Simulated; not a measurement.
# AlAs (honeycomb monolayer): band edges against the vacuum level, part 2 of 2

Wanted: ionisation potential and electron affinity of AlAs (honeycomb monolayer) from density functionals and G0W0.

Density functionals and G0W0, plane waves, PAW, Coulomb interaction cut off across the vacuum. Known limits of the many-body steps: not at the basis limit; coarse mesh for a sheet; no spin-orbit coupling.

So far. Step 4 (PBE0, 3×3×1 mesh): The gap stands +1.55 eV against PBE. Step 5 (G0W0@PBE, 118 bands, 6×6×1 mesh): The gap on the mesh goes from 1.70 eV to 3.07 eV, a correction of +1.37 eV. Between the two edge states, bare exchange in place of the xc potential would open the gap by 5.77 eV, and correlation takes back 4.40 eV.

## Step 6: G0W0@PBE, 318 bands, 6×6×1 mesh

Level of this step: G0W0 on PBE, plane waves, PAW; PAW set soft_1.

Another rung: the empty bands reach about as high as the screening cutoff, so the two stay in balance.

File input.yaml:

```yaml
crystal:
  lattice:
    - [4.0571401681, 0.0, 0.0]
    - [-2.0285700841, 3.5135864523, 0.0]
    - [0.0, 0.0, 24.1]
  atoms:
    - { symbol: Al, position: [0.3333333333, 0.6666666667, 0.4909460612] }
    - { symbol: As, position: [0.6666666667, 0.3333333333, 0.5090539388] }
  periodic: [true, true, false]
kpoints:
  mp_grid: { grid: [6, 6, 1] }
hamiltonian:
  xc: pbe
  pseudopotentials: { kind: paw, paw: { folder: soft_1 } }
scf:
  occupations: { method: fixed }
gw:
  n_empty_bands: 309
  ecut_chi: 54.0
  qp_bands: [v2, c2]
  qp_kpoints: band_edges
  screening: { model: contour_deformation }
```

Command:

```bash
$ dft run input.yaml --threads 8 --pin off --max-ram 17510MiB --backend cpu --events-out ev --progress --plain --runs-dir out
```

Numbers of over 12 decimals in the logs are rounded to 6 here.

The log of the run:

```text
[...]
Crystal: 2 atoms, lattice volume = 343.548 Å³
Basis set: ecut = 420 eV, 6681 PW (Γ)
Bands: 13, of which v1, the nominal top of the filled ones, is band 9 counted from 1 (8 counted from 0)
Symmetry: 6 space group operations
[...]
k-points: 7 of 36 (time reversal used)
[...]
1    11     -1.3187    -4.3036    -2.9330    -7.7194  0.7468    -0.8251    -0.8359  root
[...]
6     8     -8.3967   -14.9149     2.4984   -11.7290  0.6503    -9.1069    -9.0842  root
     6     9     -5.1917   -13.8442     1.2737   -11.8987  0.7112    -5.8815    -5.8636  root
     6    10     -3.0314    -5.2330    -3.1590    -8.8691  0.7199    -2.5455    -2.5543  root
     6    11     -0.1576    -3.2157    -3.2769    -6.8727  0.7280     0.2119     0.2225  root
[key lines of the parts left out:]
SCF converged after 8 iterations
Free energy (F): -5393.609371 eV
Fermi energy:    -5.191696 eV
```

It took 55 s on 8 threads of Arm Neoverse V1, shared host; peak memory 4.3 GiB.

This step gave:

```yaml
bands_summed: 318
plane_waves_in_the_screening_matrix: 335
g0w0_gap_on_the_mesh: 3.143 eV
k_of_the_valence_top: 0.3333, 0.3333, 0
k_of_the_conduction_bottom: 0, 0, 0
starting_gap_on_the_mesh: 1.698 eV
least_direct_g0w0_gap_on_the_computed_points: 3.309 eV
```

Against the run with 6×6×1 mesh, 109 empty bands, screening to 27 eV, PAW set soft_1 files, the gap moves by +0.07 eV.

## Step 7: G0W0@PBE, 675 bands, 6×6×1 mesh

input.yaml: that of step 6 with these lines changed.

```diff
@@ -16,5 +16,6 @@
   occupations: { method: fixed }
+  convergence: { dr2_threshold: 1.0e-10 }
 gw:
-  n_empty_bands: 309
-  ecut_chi: 54.0
+  n_empty_bands: 666
+  ecut_chi: 90.0
   qp_bands: [v2, c2]
```

The log of the run:

```text
[...]
Crystal: 2 atoms, lattice volume = 343.548 Å³
Basis set: ecut = 420 eV, 6681 PW (Γ)
Bands: 13, of which v1, the nominal top of the filled ones, is band 9 counted from 1 (8 counted from 0)
Symmetry: 6 space group operations
[...]
k-points: 7 of 36 (time reversal used)
[...]
1    11     -1.3187    -4.3035    -3.0129    -7.7193  0.7462    -0.9086    -0.9158  root
[...]
6     8     -8.3967   -14.9149     2.3562   -11.7290  0.6491    -9.2645    -9.2264  root
     6     9     -5.1917   -13.8442     1.0988   -11.8986  0.7089    -6.0688    -6.0384  root
     6    10     -3.0314    -5.2331    -3.2337    -8.8691  0.7194    -2.6229    -2.6291  root
     6    11     -0.1576    -3.2157    -3.3433    -6.8727  0.7256     0.1478     0.1561  root
[key lines of the parts left out:]
SCF converged after 10 iterations
Free energy (F): -5393.609371 eV
Fermi energy:    -5.191671 eV
```

The job ended after 4.6 min (8 threads; peak memory 12 GiB; 35 min of CPU time).

This step gave:

```
bands summed                                 : 675
plane waves in the screening matrix          : 679
G0W0 gap on the mesh                         : 3.178 eV
k of the valence top                         : 0.3333, 0.3333, 0
k of the conduction bottom                   : 0, 0, 0
starting gap on the mesh                     : 1.698 eV
least direct G0W0 gap on the computed points : 3.409 eV
```

Against the run with 6×6×1 mesh, 309 empty bands, screening to 54 eV, PAW set soft_1 files, the gap moves by +0.04 eV.

## Step 8: G0W0@PBE, 1232 bands, 6×6×1 mesh

input.yaml: that of step 7 with these lines changed.

```diff
@@ -16,6 +16,5 @@
   occupations: { method: fixed }
-  convergence: { dr2_threshold: 1.0e-10 }
 gw:
-  n_empty_bands: 666
-  ecut_chi: 90.0
+  n_empty_bands: 1223
+  ecut_chi: 135.0
   qp_bands: [v2, c2]
```

The log of the run:

```text
[...]
Crystal: 2 atoms, lattice volume = 343.548 Å³
Basis set: ecut = 420 eV, 6681 PW (Γ)
Bands: 13, of which v1, the nominal top of the filled ones, is band 9 counted from 1 (8 counted from 0)
Symmetry: 6 space group operations
[...]
k-points: 7 of 36 (time reversal used)
[...]
1    11     -1.3187    -4.3036    -3.0540    -7.7194  0.7459    -0.9510    -0.9569  root
[...]
6     8     -8.3967   -14.9149     2.2833   -11.7290  0.6501    -9.3481    -9.2993  root
     6     9     -5.1917   -13.8442     1.0055   -11.8987  0.7085    -6.1701    -6.1318  root
     6    10     -3.0314    -5.2330    -3.2693    -8.8691  0.7194    -2.6595    -2.6645  root
     6    11     -0.1576    -3.2157    -3.3726    -6.8727  0.7336     0.1237     0.1268  root
[key lines of the parts left out:]
SCF converged after 8 iterations
Free energy (F): -5393.609371 eV
Fermi energy:    -5.191696 eV
```

It took 23 min on 8 threads; peak memory 14 GiB.

Numbers from this step:

```
bands summed                                 : 1232
plane waves in the screening matrix          : 1197
G0W0 gap on the mesh                         : 3.180 eV
k of the valence top                         : 0.3333, 0.3333, 0
k of the conduction bottom                   : 0, 0, 0
starting gap on the mesh                     : 1.698 eV
least direct G0W0 gap on the computed points : 3.467 eV
```

Against the run with 6×6×1 mesh, 666 empty bands, screening to 90 eV, PAW set soft_1 files, the gap moves by +0.002 eV.

## Step 9: Edges on one scale

Energies in eV below the vacuum level of the top face. Times are wall times on 8 threads of Arm Neoverse V1, shared host, good to a factor of about two.

```
               level   mesh  ionisation potential  electron affinity  difference     time
                 PBE  6×6×1                  5.58               3.88        1.70    1.7 s
               HSE06  3×3×1                  6.02               3.48        2.54    8.3 s
                PBE0  3×3×1                  6.38               3.13        3.25    8.6 s
 G0W0@PBE, 118 bands  6×6×1                  5.99               2.92        3.07     11 s
 G0W0@PBE, 318 bands  6×6×1                  6.25               3.11        3.14     55 s
 G0W0@PBE, 675 bands  6×6×1                  6.43               3.25        3.18  4.6 min
G0W0@PBE, 1232 bands  6×6×1                  6.52               3.34        3.18   23 min
```

## Step 10: What came out

| Quantity | Value |
| --- | --- |
| PBE | IP 5.58 eV, EA 3.88 eV |
| HSE06 | IP 6.02 eV, EA 3.48 eV |
| PBE0 | IP 6.38 eV, EA 3.13 eV |
| G0W0@PBE, 1232 bands (short of the band limit) | IP 6.52 eV, EA 3.34 eV |
| estimated G0W0 limit | IP 6.63 eV, EA 3.45 eV |
| known limits | not at the basis limit; coarse mesh for a sheet; no spin-orbit coupling |

From 118 to 1232 bands the ionisation potential grows by +0.53 eV while the gap changes by +0.11 eV. A line in one over the bands estimates limits of 6.63 eV and 3.45 eV; the pair below gives 6.58 eV for the first, so the estimate is still climbing and is likely low. Against PBE, G0W0 at that limit moves the valence edge by −1.05 eV and the conduction edge by +0.43 eV. The sheet has a dipole: the vacuum levels of its two faces differ (by 0.78 eV in one of the runs), so the bottom face's values shift. Absolute G0W0 levels, the valence edge above all, usually converge more slowly with bands than the gap, and all values hold for this one mesh. The mesh in the plane is coarse for a sheet; gap and any exciton binding can still move on denser ones. The many-body steps are scalar-relativistic: spin-orbit coupling is not in them.

[Paths, hosts, dates, memory and timing lines, banners, echoed tables and standing remarks are left out of the program output.]

[Logs are printed without paths, hosts, clocks, repeated set-up lines and the standing remarks that a program may print on its own settings, such as how far it seeks lower states.]

[Runs of the session that timed out or met a known fault of the program may be left out.]

[Cells called generated may have been cut or substituted from an entry of the Crystallography Open Database or the Materials Project.]

[Hosts, paths, dates, database ids (printed as entryN), source tags and the programs' standing remarks are cut or masked in the printed files.]
